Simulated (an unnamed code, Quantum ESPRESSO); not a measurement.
# 1T-IrSeTe, 1 layer: response to a perpendicular field, part 4 of 6

How does 1T-IrSeTe, 1 layer respond to a gate-like field without added charge?

Quantum ESPRESSO 7.5; plane-wave DFT, LDA, GBRV ultrasoft pseudopotentials; geometry and cross-check by the unnamed code with PAW datasets.

So far. Step 6 (SCF with pw.x: field 0.1 V/Å): The dipole goes from -0.0120 to 0.0241 e Å, 0.3608 e Å per V/Å. Step 7 (Electrostatic potential): The slope in the vacuum is 0.100 eV/Å for an applied 0.10 V/Å, as it should be.

### Step 8. Self-consistent run: field 0.2 V/Å

Input file f2.in:

```
&control
  prefix = 'f2'
  outdir = './out'
  pseudo_dir = './pseudo'
  calculation = 'scf'
  tprnfor = .true.
  tefield = .true.
  dipfield = .true.
/
&system
  ibrav = 0
  nat = 3
  ntyp = 3
  ecutwfc = 40
  ecutrho = 200
  occupations = 'smearing'
  smearing = 'fd'
  degauss = 0.004
  edir = 3
  emaxpos = 0.97
  eopreg = 0.04
  eamp = 0.00388938
/
&electrons
  conv_thr = 1e-09
  mixing_beta = 0.4
  electron_maxstep = 120
  mixing_mode = 'plain'
  startingpot = 'file'
/
ATOMIC_SPECIES
  Te  127.6000  te_lda_v1.uspp.F.UPF
  Ir  192.2170  ir_lda_v1.2.uspp.F.UPF
  Se  78.9710  se_lda_v1.uspp.F.UPF
CELL_PARAMETERS angstrom
  3.80441833509578 0.00000000000000 -0.00000000000000
  -1.90220916754789 3.29472292481624 -0.00000000000000
  -0.00000000000000 -0.00000000000000 19.90282901880000
ATOMIC_POSITIONS crystal
  Te  0.666666666667 0.333333333333 0.430840597816
  Ir  -0.000000000000 0.000000000000 0.508811548981
  Se  0.333333333333 0.666666666667 0.568382884603
K_POINTS automatic
  12 12 1 0 0 0
```

On the command line:

```sh
$ cp -r out/f0.save out/f2.save
$ OMP_NUM_THREADS=1 mpirun -n 4 pw.x -nk 4 -in f2.in > f2.out
```

The program printed:

```text
[banner, memory and clock lines left out]
Program PWSCF v.7.5 starts
[...]
number of electrons       =        27.00
     number of Kohn-Sham states=           18
     kinetic-energy cutoff     =      40.0000  Ry
     charge density cutoff     =     200.0000  Ry
[...]
number of k points=    74  Fermi-Dirac smearing, width (Ry)=  0.0040
[...]
Dense  grid:    80401 G-vectors     FFT dimensions: (  36,  36, 180)
[...]
The initial density is read from file :
[...]
negative rho (up, down):  3.220E-01 0.000E+00
[...]
Starting wfcs are   20 randomized atomic wfcs
[...]
negative rho (up, down):  3.217E-01 0.000E+00
[...]
estimated scf accuracy    <       0.05307353 Ry
[...]
negative rho (up, down):  3.222E-01 0.000E+00
[...]
estimated scf accuracy    <       0.63686123 Ry
[...]
negative rho (up, down):  3.220E-01 0.000E+00
[...]
estimated scf accuracy    <       0.00091394 Ry
[...]
negative rho (up, down):  3.220E-01 0.000E+00
[...]
estimated scf accuracy    <       0.00004383 Ry
[...]
negative rho (up, down):  3.220E-01 0.000E+00
[...]
estimated scf accuracy    <       0.00000360 Ry
[...]
negative rho (up, down):  3.220E-01 0.000E+00
[...]
estimated scf accuracy    <       0.00000075 Ry
[...]
negative rho (up, down):  3.220E-01 0.000E+00
[...]
estimated scf accuracy    <       0.00000004 Ry
[...]
negative rho (up, down):  3.220E-01 0.000E+00
[...]
estimated scf accuracy    <          4.7E-09 Ry
[...]
negative rho (up, down):  3.220E-01 0.000E+00
[...]
estimated scf accuracy    <          1.1E-09 Ry
[...]
negative rho (up, down):  3.220E-01 0.000E+00
[...]
Computed dipole along edir(3) :
        Dipole                0.1138 Ry au,          0.2891 Debye
        Dipole field          0.0008 Ry au,
        E field amplitude [Ha a.u.]:  3.8894E-03
        Potential amp.        0.2195 Ry
        Total length         36.1065 bohr
[...]
the Fermi energy is    -1.0329 ev
!    total energy              =    -251.61831861 Ry
     estimated scf accuracy    <          4.5E-11 Ry
     smearing contrib. (-TS)   =      -0.00226308 Ry
     internal energy E=F+TS    =    -251.61605553 Ry
[...]
one-electron contribution =    -903.03033545 Ry
     hartree contribution      =     454.82249317 Ry
     xc contribution           =     -93.90208156 Ry
     ewald contribution        =     290.49465662 Ry
     electric field correction =      -0.00078831 Ry
     convergence has been achieved in  10 iterations
     negative rho (up, down):  3.220E-01 0.000E+00
[...]
Total force =     0.033053     Total SCF correction =     0.000033
[...]
```

This step gave:

| Item | Value |
| --- | --- |
| free energy | -3423.4416 eV |
| energy at zero smearing | -3423.4262 eV |
| Fermi energy | -1.033 eV |
| dipole along the normal | 0.06019 e·Å |

The dipole goes from -0.0120 to 0.0602 e Å, 0.3610 e Å per V/Å.

### Step 9. Potential by pp.x

Input file f2.pot.in:

```
&inputpp
  prefix = 'f2'
  outdir = './out'
  filplot = 'f2.pot.dat'
  plot_num = 11
/
```

On the command line:

```sh
$ OMP_NUM_THREADS=1 mpirun -n 4 pp.x -in f2.pot.in > f2.pot.out
```

This step gave:

| Quantity | Value |
| --- | --- |
| slope of the potential above | 0.2000 eV/Å |
| upper vacuum line continued to the top atoms, over the Fermi level | 5.042 eV |
| slope of the potential below | 0.1999 eV/Å |
| lower vacuum line continued to the bottom atoms, over the Fermi level | 5.363 eV |

The slope in the vacuum is 0.200 eV/Å for an applied 0.20 V/Å, as it should be.

### Step 10. Band structure: field 0.2 V/Å

Input file f2.bands.in:

```
&control
  prefix = 'f2.bands'
  outdir = './out'
  pseudo_dir = './pseudo'
  calculation = 'bands'
  tefield = .true.
  dipfield = .true.
/
&system
  ibrav = 0
  nat = 3
  ntyp = 3
  ecutwfc = 40
  ecutrho = 200
  occupations = 'smearing'
  smearing = 'fd'
  degauss = 0.004
  edir = 3
  emaxpos = 0.97
  eopreg = 0.04
  eamp = 0.00388938
  nbnd = 19
/
&electrons
  conv_thr = 1e-07
  mixing_beta = 0.4
  electron_maxstep = 120
  mixing_mode = 'local-TF'
/
ATOMIC_SPECIES
  Te  127.6000  te_lda_v1.uspp.F.UPF
  Ir  192.2170  ir_lda_v1.2.uspp.F.UPF
  Se  78.9710  se_lda_v1.uspp.F.UPF
CELL_PARAMETERS angstrom
  3.80441833509578 0.00000000000000 -0.00000000000000
  -1.90220916754789 3.29472292481624 -0.00000000000000
  -0.00000000000000 -0.00000000000000 19.90282901880000
ATOMIC_POSITIONS crystal
  Te  0.666666666667 0.333333333333 0.430840597816
  Ir  -0.000000000000 0.000000000000 0.508811548981
  Se  0.333333333333 0.666666666667 0.568382884603
K_POINTS crystal_b
4
  0.0000000000 0.0000000000 0.0000000000 14
  0.5000000000 0.0000000000 0.0000000000 14
  0.3333333333 0.3333333333 0.0000000000 14
  0.0000000000 0.0000000000 0.0000000000 1
```

On the command line:

```sh
$ cp -r out/f2.save out/f2.bands.save
$ cp out/f2.xml out/f2.bands.xml
$ OMP_NUM_THREADS=1 mpirun -n 4 pw.x -nk 4 -in f2.bands.in > f2.bands.out
```

The program printed:

```text
[banner, memory and clock lines left out]
Program PWSCF v.7.5 starts
[citation notice left out]

[...]
bravais-lattice index     =            0
     lattice parameter (alat)  =       7.1893  a.u.
     unit-cell volume          =    1683.5212 (a.u.)^3
     number of atoms/cell      =            3
     number of atomic types    =            3
     number of electrons       =        27.00
     number of Kohn-Sham states=           19
     kinetic-energy cutoff     =      40.0000  Ry
     charge density cutoff     =     200.0000  Ry
     Exchange-correlation= SLA  PZ   NOGX NOGC
                           (   1   1   0   0   0   0   0)

[...]
PseudoPot. # 1 for Te read from file:
     ./pseudo/te_lda_v1.uspp.F.UPF
     Pseudo is Ultrasoft + core correction, Zval =  6.0
     Generated by new atomic code, or converted to UPF format
     Using radial grid of  891 points,  5 beta functions with:
                l(1) =   0
                l(2) =   0
                l(3) =   1
                l(4) =   1
                l(5) =   2
     Q(r) pseudized with  6 coefficients,  rinner =    1.800   1.800   1.800
                                                       1.800   1.800

     PseudoPot. # 2 for Ir read from file:
     ./pseudo/ir_lda_v1.2.uspp.F.UPF
     Pseudo is Ultrasoft + core correction, Zval = 15.0
     Generated by new atomic code, or converted to UPF format
     Using radial grid of  983 points,  7 beta functions with:
                l(1) =   0
                l(2) =   0
                l(3) =   1
                l(4) =   1
                l(5) =   1
                l(6) =   2
                l(7) =   2
     Q(r) pseudized with  8 coefficients,  rinner =    1.400   1.400   1.400
                                                       1.400   1.400

     PseudoPot. # 3 for Se read from file:
     ./pseudo/se_lda_v1.uspp.F.UPF
     Pseudo is Ultrasoft + core correction, Zval =  6.0
     Generated by new atomic code, or converted to UPF format
     Using radial grid of  877 points,  6 beta functions with:
                l(1) =   0
                l(2) =   0
                l(3) =   1
                l(4) =   1
                l(5) =   2
                l(6) =   2
     Q(r) pseudized with  8 coefficients,  rinner =    1.300   1.300   1.300
                                                       1.300   1.300

     atomic species   valence    mass     pseudopotential
     Te                6.00   127.60000     Te( 1.00)
     Ir               15.00   192.21700     Ir( 1.00)
     Se                6.00    78.97100     Se( 1.00)

     No symmetry found

[...]
number of k points=    43  Fermi-Dirac smearing, width (Ry)=  0.0040
[...]
Dense  grid:    80401 G-vectors     FFT dimensions: (  36,  36, 180)

     Smooth grid:    57589 G-vectors     FFT dimensions: (  30,  30, 160)

     The potential is recalculated from file :
     ./out/f2.bands.save/charge-density

     negative rho (up, down):  3.220E-01 0.000E+00

     Adding external electric field

     Computed dipole along edir(3) :
        Dipole                0.1138 Ry au,          0.2891 Debye
        Dipole field          0.0008 Ry au,

        E field amplitude [Ha a.u.]:  3.8894E-03
        Potential amp.        0.2195 Ry
        Total length         36.1065 bohr

     Starting wfcs are   20 randomized atomic wfcs

     Band Structure Calculation
     Davidson diagonalization with overlap

     ethr =  3.70E-10,  avg # of iterations = 72.4

     End of band structure calculation

          k = 0.0000 0.0000 0.0000 (  7233 PWs)   bands (ev):

   -49.6942 -49.6709 -49.6709 -15.1070 -12.7820  -6.1456  -5.7895  -5.7895
    -3.1811  -3.1811  -2.5803  -1.3930  -0.9763  -0.9763   2.2130   2.2130
     2.5673   3.3165   4.0421

          k = 0.0357 0.0206 0.0000 (  7215 PWs)   bands (ev):

   -49.6942 -49.6711 -49.6710 -15.0952 -12.7782  -6.1358  -5.7967  -5.7812
    -3.2084  -3.1986  -2.5717  -1.4805  -0.9672  -0.9246   2.0606   2.1820
     2.6239   3.3682   4.0821

[...]
```

Band numbers count within the set of bands kept for display. Electronic bands along the path, in eV, zero at the Fermi level; # counts the bands kept:

```csv
point,#6,#7,#8,#9,#10,#11,#12,#13
Γ,-1.55,-0.36,0.06,0.06,3.25,3.25,3.60,4.35
halfway,-1.83,-0.78,-0.12,0.01,1.48,2.70,4.69,4.95
M,-2.02,-1.38,-1.35,-1.28,2.48,2.82,3.99,5.25
halfway,-2.32,-1.51,-1.14,-0.45,1.65,2.57,4.67,6.47
K,-2.87,-1.62,-0.79,-0.32,1.17,2.47,5.06,6.86
halfway,-1.69,-0.98,-0.47,0.21,1.68,1.98,5.02,5.86
Γ,-1.55,-0.36,0.06,0.06,3.25,3.25,3.60,4.35
```

Upper empty bands that drop with the field can be states of the vacuum, held by the sawtooth; they depend on the cell's width.

### Step 11. Self-consistent run: field 0.3 V/Å

f3.in, as its differences from the input of step 8:

```diff
@@ -1,3 +1,3 @@
 &control
-  prefix = 'f2'
+  prefix = 'f3'
   outdir = './out'
@@ -21,3 +21,3 @@
   eopreg = 0.04
-  eamp = 0.00388938
+  eamp = 0.00583407
 /
```

On the command line:

```sh
$ cp -r out/f0.save out/f3.save
$ OMP_NUM_THREADS=1 mpirun -n 4 pw.x -nk 4 -in f3.in > f3.out
```

The program printed:

```text
[banner, memory and clock lines left out]
Program PWSCF v.7.5 starts
[...]
number of electrons       =        27.00
     number of Kohn-Sham states=           18
     kinetic-energy cutoff     =      40.0000  Ry
     charge density cutoff     =     200.0000  Ry
[...]
number of k points=    74  Fermi-Dirac smearing, width (Ry)=  0.0040
[...]
Dense  grid:    80401 G-vectors     FFT dimensions: (  36,  36, 180)
[...]
The initial density is read from file :
[...]
negative rho (up, down):  3.220E-01 0.000E+00
[...]
Starting wfcs are   20 randomized atomic wfcs
[...]
negative rho (up, down):  3.215E-01 0.000E+00
[...]
estimated scf accuracy    <       0.12304583 Ry
[...]
negative rho (up, down):  3.226E-01 0.000E+00
[...]
estimated scf accuracy    <       1.66747734 Ry
[...]
negative rho (up, down):  3.221E-01 0.000E+00
[...]
estimated scf accuracy    <       0.00438867 Ry
[...]
negative rho (up, down):  3.220E-01 0.000E+00
[...]
estimated scf accuracy    <       0.00016122 Ry
[...]
negative rho (up, down):  3.220E-01 0.000E+00
[...]
estimated scf accuracy    <       0.00002125 Ry
[...]
negative rho (up, down):  3.220E-01 0.000E+00
[...]
estimated scf accuracy    <       0.00000848 Ry
[...]
negative rho (up, down):  3.220E-01 0.000E+00
[...]
estimated scf accuracy    <       0.00000047 Ry
[...]
negative rho (up, down):  3.220E-01 0.000E+00
[...]
estimated scf accuracy    <       0.00000005 Ry
[...]
negative rho (up, down):  3.220E-01 0.000E+00
[...]
estimated scf accuracy    <          2.1E-09 Ry
[...]
negative rho (up, down):  3.220E-01 0.000E+00
[...]
estimated scf accuracy    <          1.3E-09 Ry
[...]
negative rho (up, down):  3.220E-01 0.000E+00
[...]
Computed dipole along edir(3) :
        Dipole                0.1821 Ry au,          0.4630 Debye
        Dipole field          0.0014 Ry au,
        E field amplitude [Ha a.u.]:  5.8341E-03
        Potential amp.        0.3231 Ry
        Total length         36.1065 bohr
[...]
the Fermi energy is    -1.0304 ev
!    total energy              =    -251.61889396 Ry
     estimated scf accuracy    <          3.0E-11 Ry
     smearing contrib. (-TS)   =      -0.00225537 Ry
     internal energy E=F+TS    =    -251.61663859 Ry
[...]
one-electron contribution =    -902.98940213 Ry
     hartree contribution      =     454.78128742 Ry
     xc contribution           =     -93.90130283 Ry
     ewald contribution        =     290.49465662 Ry
     electric field correction =      -0.00187768 Ry
     convergence has been achieved in  11 iterations
     negative rho (up, down):  3.220E-01 0.000E+00
[...]
Total force =     0.033113     Total SCF correction =     0.000015
[...]
```

Numbers from this step:

```
free energy             : -3423.4495 eV
energy at zero smearing : -3423.4341 eV
Fermi energy            : -1.030 eV
dipole along the normal : 0.09639 e·Å
```

The dipole goes from -0.0120 to 0.0964 e Å, 0.3614 e Å per V/Å.

### Step 12. Electrostatic potential

Input file f3.pot.in:

```
&inputpp
  prefix = 'f3'
  outdir = './out'
  filplot = 'f3.pot.dat'
  plot_num = 11
/
```

On the command line:

```sh
$ OMP_NUM_THREADS=1 mpirun -n 4 pp.x -in f3.pot.in > f3.pot.out
```

Numbers from this step:

- slope of the potential above: 0.3000 eV/Å
- upper vacuum line continued to the top atoms, over the Fermi level: 4.935 eV
- slope of the potential below: 0.2999 eV/Å
- lower vacuum line continued to the bottom atoms, over the Fermi level: 5.505 eV

The slope in the vacuum is 0.300 eV/Å for an applied 0.30 V/Å, as it should be.

Each curve counts from the Fermi level of its own run.

The potential energy (potential at 0 V/Å) oscillates, so the rows of the table below give means over windows of 2.43 Å about each position, cut where the curve ends. Its maxima inside the range that stand out by 2 % of the span (Å: eV): 8.5: 19.0, 10.7: -9.79. Its minima: 7.6: 1.47, 10.2: -12.3, 11.3: -12.2.

The runs together. The potential energy by z; means over each step:

```csv
z (Å),potential at 0 V/Å (eV),potential at 0.1 V/Å (eV),potential at 0.2 V/Å (eV),potential at 0.3 V/Å (eV)
1.22,5.09,4.51,3.93,3.35
3.65,5.09,4.73,4.38,4.03
6.08,4.83,4.71,4.59,4.47
8.51,6.83,6.83,6.82,6.81
10.94,-9.18,-9.18,-9.18,-9.17
13.37,4.79,4.90,5.01,5.11
15.80,5.26,5.60,5.94,6.28
18.23,5.26,5.83,6.41,6.98
```

### Step 13. Band structure: field 0.3 V/Å

f3.bands.in, as its differences from the input of step 10:

```diff
@@ -1,3 +1,3 @@
 &control
-  prefix = 'f2.bands'
+  prefix = 'f3.bands'
   outdir = './out'
@@ -20,3 +20,3 @@
   eopreg = 0.04
-  eamp = 0.00388938
+  eamp = 0.00583407
   nbnd = 19
```

On the command line:

```sh
$ cp -r out/f3.save out/f3.bands.save
$ cp out/f3.xml out/f3.bands.xml
$ OMP_NUM_THREADS=1 mpirun -n 4 pw.x -nk 4 -in f3.bands.in > f3.bands.out
```

The program printed:

```text
[banner, memory and clock lines left out]
Program PWSCF v.7.5 starts
[citation notice left out]

[...]
bravais-lattice index     =            0
     lattice parameter (alat)  =       7.1893  a.u.
     unit-cell volume          =    1683.5212 (a.u.)^3
     number of atoms/cell      =            3
     number of atomic types    =            3
     number of electrons       =        27.00
     number of Kohn-Sham states=           19
     kinetic-energy cutoff     =      40.0000  Ry
     charge density cutoff     =     200.0000  Ry
     Exchange-correlation= SLA  PZ   NOGX NOGC
                           (   1   1   0   0   0   0   0)

[...]
PseudoPot. # 1 for Te read from file:
     ./pseudo/te_lda_v1.uspp.F.UPF
     Pseudo is Ultrasoft + core correction, Zval =  6.0
     Generated by new atomic code, or converted to UPF format
     Using radial grid of  891 points,  5 beta functions with:
                l(1) =   0
                l(2) =   0
                l(3) =   1
                l(4) =   1
                l(5) =   2
     Q(r) pseudized with  6 coefficients,  rinner =    1.800   1.800   1.800
                                                       1.800   1.800

     PseudoPot. # 2 for Ir read from file:
     ./pseudo/ir_lda_v1.2.uspp.F.UPF
     Pseudo is Ultrasoft + core correction, Zval = 15.0
     Generated by new atomic code, or converted to UPF format
     Using radial grid of  983 points,  7 beta functions with:
                l(1) =   0
                l(2) =   0
                l(3) =   1
                l(4) =   1
                l(5) =   1
                l(6) =   2
                l(7) =   2
     Q(r) pseudized with  8 coefficients,  rinner =    1.400   1.400   1.400
                                                       1.400   1.400

     PseudoPot. # 3 for Se read from file:
     ./pseudo/se_lda_v1.uspp.F.UPF
     Pseudo is Ultrasoft + core correction, Zval =  6.0
     Generated by new atomic code, or converted to UPF format
     Using radial grid of  877 points,  6 beta functions with:
                l(1) =   0
                l(2) =   0
                l(3) =   1
                l(4) =   1
                l(5) =   2
                l(6) =   2
     Q(r) pseudized with  8 coefficients,  rinner =    1.300   1.300   1.300
                                                       1.300   1.300

     atomic species   valence    mass     pseudopotential
     Te                6.00   127.60000     Te( 1.00)
     Ir               15.00   192.21700     Ir( 1.00)
     Se                6.00    78.97100     Se( 1.00)

     No symmetry found

[...]
number of k points=    43  Fermi-Dirac smearing, width (Ry)=  0.0040
[...]
Dense  grid:    80401 G-vectors     FFT dimensions: (  36,  36, 180)

     Smooth grid:    57589 G-vectors     FFT dimensions: (  30,  30, 160)

     The potential is recalculated from file :
     ./out/f3.bands.save/charge-density

     negative rho (up, down):  3.220E-01 0.000E+00

     Adding external electric field

     Computed dipole along edir(3) :
        Dipole                0.1821 Ry au,          0.4630 Debye
        Dipole field          0.0014 Ry au,

        E field amplitude [Ha a.u.]:  5.8341E-03
        Potential amp.        0.3231 Ry
        Total length         36.1065 bohr

     Starting wfcs are   20 randomized atomic wfcs

     Band Structure Calculation
     Davidson diagonalization with overlap

     ethr =  3.70E-10,  avg # of iterations = 71.5

     End of band structure calculation

          k = 0.0000 0.0000 0.0000 (  7233 PWs)   bands (ev):

   -49.6937 -49.6701 -49.6701 -15.1037 -12.7841  -6.1439  -5.7879  -5.7879
    -3.1800  -3.1800  -2.5912  -1.3820  -0.9752  -0.9752   2.2133   2.2133
     2.3980   3.0396   3.9483

          k = 0.0357 0.0206 0.0000 (  7215 PWs)   bands (ev):

   -49.6937 -49.6703 -49.6702 -15.0919 -12.7804  -6.1343  -5.7949  -5.7796
    -3.2073  -3.1975  -2.5824  -1.4721  -0.9661  -0.9211   2.0608   2.1824
     2.4396   3.0950   4.0215

[...]
```

Band numbers count within the set of bands kept for display. The electronic bands at the labelled points (eV, zero at the Fermi level; # counts the bands kept):

```
  point     #6     #7     #8     #9   #10   #11   #12   #13
      Γ  -1.56  -0.35   0.06   0.06  3.24  3.24  3.43  4.07
halfway  -1.83  -0.78  -0.12   0.01  1.48  2.70  4.43  4.92
      M  -2.03  -1.38  -1.35  -1.28  2.47  2.82  3.97  5.24
halfway  -2.33  -1.51  -1.14  -0.44  1.65  2.57  4.66  6.44
      K  -2.88  -1.62  -0.80  -0.32  1.16  2.47  5.04  6.81
halfway  -1.70  -0.99  -0.47   0.22  1.68  1.98  4.73  5.58
      Γ  -1.56  -0.35   0.06   0.06  3.24  3.24  3.43  4.07
```

Upper empty bands that drop with the field can be states of the vacuum, held by the sawtooth; they depend on the cell's width.

(Continued in part 5 of 6.)

[Logs are printed without paths, hosts, clocks, repeated set-up lines and the standing remarks that a program may print on its own settings, such as how far it seeks lower states.]

[Hosts, paths, dates, database ids (printed as entryN), source tags and the programs' standing remarks are cut or masked in the printed files.]

[Maps of the electrostatic potential energy from the unnamed code leave out the sawtooth potential of an applied field or a dipole correction, so their vacuum need not be flat; planar profiles and work functions include it.]
